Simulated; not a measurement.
# CdSe monolayer: modes against uniaxial strain along a, the zigzag direction, with the width clamped, part 2 of 2

Aim: how do the optical modes of CdSe monolayer shift and split under this strain?

DFT PBEsol, scalar-relativistic, plane waves, PAW; PAW set soft_1.

So far, highest optical mode at the zone centre (no LO-TO term) (cm⁻¹): step 4 (zone-centre response at rest) 213; step 6 (strain 5 %) 193.

### Step 7. Relaxation of a member: uniaxial strain of -3 % along a, the zigzag direction, with the width clamped

The cell takes a uniaxial strain of -3 % along a, the zigzag direction, with the width clamped. The cell is held, and the atoms relax in it.

File input.yaml:

```yaml
crystal:
  lattice:
    - [4.2306131057, 0.0, 0.0]
    - [-2.1153065528, 3.777132395, 0.0]
    - [0.0, 0.0, 24.4]
  atoms:
    - { symbol: Cd, position: [0.3349276019, 0.6698552039, 0.4176637116] }
    - { symbol: Se, position: [0.6650723981, 0.3301447961, 0.4020084196] }
  periodic: [true, true, false]
kpoints:
  mp_grid: { grid: [9, 9, 1] }
hamiltonian:
  xc: pbesol
  pseudopotentials: { kind: paw, paw: { folder: soft_1 }, xc_functional: pbe }
scf:
  occupations: { method: gaussian, width: 0.02 }
output:
  forces: true
  stress: true
  eigenvalues: true
relax:
  adjacent_minimum: "off"
  f_tol: 0.001
  max_steps: 60
```

The run is started by

```bash
$ dft run input.yaml --threads 4 --pin off --max-ram 16384MiB --backend cpu --events-out ev --progress --plain --runs-dir out
```

Wall time 25 s (4 threads of Arm Neoverse V1, shared host); peak memory 0.75 GiB.

The steps of the relaxation:

```
step  energy less that of the first step (eV)  largest force component (eV/Å)
   1                                   0.0000                          0.1092
   2                                  -0.0011                          0.0201
   3                                  -0.0013                          0.0018
   4                                  -0.0013                          0.0000
```

Forces are held to the 2 operations that the run works with; a distortion that breaks them can't arise in this run.

The atoms that moved most (Å):

```
atom     dx      dy      dz  length
 Cd1  0.000   0.006   0.020   0.021
 Se2  0.000  -0.006  -0.020   0.021
```

Final coordinates:

```xyz
2
Lattice="4.2306 0.0000 0.0000 -2.1153 3.7771 0.0000 0.0000 0.0000 24.4000" Properties=species:S:1:pos:R:3
Cd    0.0000    2.5364   10.2105
Se    2.1153    1.2407    9.7895
```

This step gave:

* gap on the k-mesh: 1.275 eV
* area per atom: 7.99 Å²

The largest force component left is 0.038 meV/Å.

### Step 8. Modes of this member: uniaxial strain of -3 % along a, the zigzag direction, with the width clamped

The zone-centre modes follow for uniaxial strain of -3 % along a, the zigzag direction, with the width clamped.

input.yaml, the sections that differ from step 7:

```yaml
crystal:
  lattice:
    - [4.2306131057, 0.0, 0.0]
    - [-2.1153065528, 3.777132395, 0.0]
    - [0.0, 0.0, 24.4]
  atoms:
    - { symbol: Cd, position: [0.335755044, 0.6715100879, 0.4184649635] }
    - { symbol: Se, position: [0.664244956, 0.3284899121, 0.4012071677] }
  periodic: [true, true, false]
scf:
  occupations: { method: fixed }
output:
  eigenvalues: true
phonons:
  method: dfpt
# kpoints, hamiltonian: as in step 7
# relax: removed
```

Wall time 45 s (4 threads); peak memory 1.2 GiB.

Numbers from this step:

- sum-rule residual before enforcement: 6.47e-5 eV/Å²
- point group: m
- highest optical mode at the zone centre (no LO-TO term): 223.7 cm⁻¹
- lowest optical zone-centre mode: 73.23 cm⁻¹

Without the LO-TO term. Patterns of degenerate modes are one choice out of their space. Modes at Γ, with each element's share of the kinetic energy:

```
mode  frequency (cm⁻¹)  symmetry  Cd %  Se %
   1               0.0  acoustic    59    41
   2               0.0  acoustic    59    41
   3               0.0  acoustic    59    41
   4              73.2        A'    41    59
   5             218.2       A''    41    59
   6             223.7        A'    41    59
```

Displacements in mode 4 (73.2 cm⁻¹), the largest set to 1:
```
Cd1  0.00  0.00 -0.70
Se2  0.00  0.00  1.00
```

Displacements in mode 6 (223.7 cm⁻¹), the largest set to 1:
```
Cd1  0.00 -0.70  0.00
Se2  0.00  1.00  0.00
```

The lowest optical mode is real, 73.2 cm⁻¹, and the highest lies at 223.7 cm⁻¹.

For the highest optical mode at the zone centre (no LO-TO term), step 4 gave 213 cm⁻¹; this run, with strain -3 %, gives 224 cm⁻¹ (+5 %).

### Step 9. The series together

The members are set side by side, also those not shown above.

Energies are extrapolated to zero smearing, and E0 is that at rest; the cell is clamped and the atoms are relaxed. State of the crystal along the series:

```
strain (%)  E - E0 (meV/atom)  gap on mesh (eV)
        -3              7.592             1.275
        -2              3.378              1.27
        -1             0.8422             1.261
         0                  0             1.247
         1             0.8566             1.165
         2              3.415             1.082
         3              7.664            0.9992
         4              13.61            0.9259
         5              21.41            0.8701
```

Optical modes are counted from below at rest and tracked from member to member by their patterns, and modes that stay within 0.3 cm⁻¹ of each other stand once; labels, where given, are those at rest, then, where named, those of the strained cell; the cell is clamped and the atoms are relaxed. Optical modes along the series:

```csv
strain (%),optical mode 1 A1 to A' (cm⁻¹),optical mode 2 E to A' single part (cm⁻¹),optical mode 3 E to A'' single part (cm⁻¹)
-3,73.23,223.7,218.2
-2,66.94,220,216.9
-1,60.04,216.3,215.1
0,52.43,212.7,212.7
1,44.7,209,209.6
2,34.99,205.4,206
3,21.68,202,201.9
4,10.77,198,196.4
5,20.96,193,189.2
```

Value and slope at zero strain of a cubic (a lower polynomial where under five rows exist) through the rows within 2 % of rest. Slopes at rest:

```
                               mode  frequency (cm⁻¹)  shift per percent of strain (cm⁻¹)
 optical mode 2 E to A' single part             212.7                               -3.69
optical mode 3 E to A'' single part             212.7                               -2.77
```

### Step 10. Outcome

```
members                                                          : 9
highest optical mode at the zone centre (no LO-TO term), at rest : 212.7 cm⁻¹
optical mode 2 E to A' single part, shift per percent            : -3.69 cm⁻¹
optical mode 3 E to A'' single part, shift per percent           : -2.77 cm⁻¹
```

The strain lowers the symmetry: the level at 212.7 cm⁻¹ splits, into 193.0 and 189.2 cm⁻¹ at +5 %. Within 2 % of rest optical mode 3 E to A'' single part bends away from a straight line, so a single slope holds only near rest. The fastest shift in the table of slopes is -3.7 cm⁻¹ for each percent (optical mode 2 E to A' single part). The width is clamped, so the contraction across the strain that a free sheet shows is left out. These are harmonic frequencies at zero temperature: anharmonic shifts, linewidths and thermal expansion are left out. The starting cell was built on a prototype and not taken from a measurement. The PAW files were made for PBE; the program adapts parts of them to the functional of the run, but their partial waves stay those of PBE, an approximation that was not tested in this session. Only the zone centre was solved, so an instability at another wavevector cannot show here. In a sheet the LO-TO splitting vanishes at the zone centre, so no such term is missing here.

[Logs are printed without paths, hosts, clocks, repeated set-up lines and the standing remarks that a program may print on its own settings, such as how far it seeks lower states.]

[Hosts, paths, dates, database ids (printed as entryN), source tags and the programs' standing remarks are cut or masked in the printed files.]
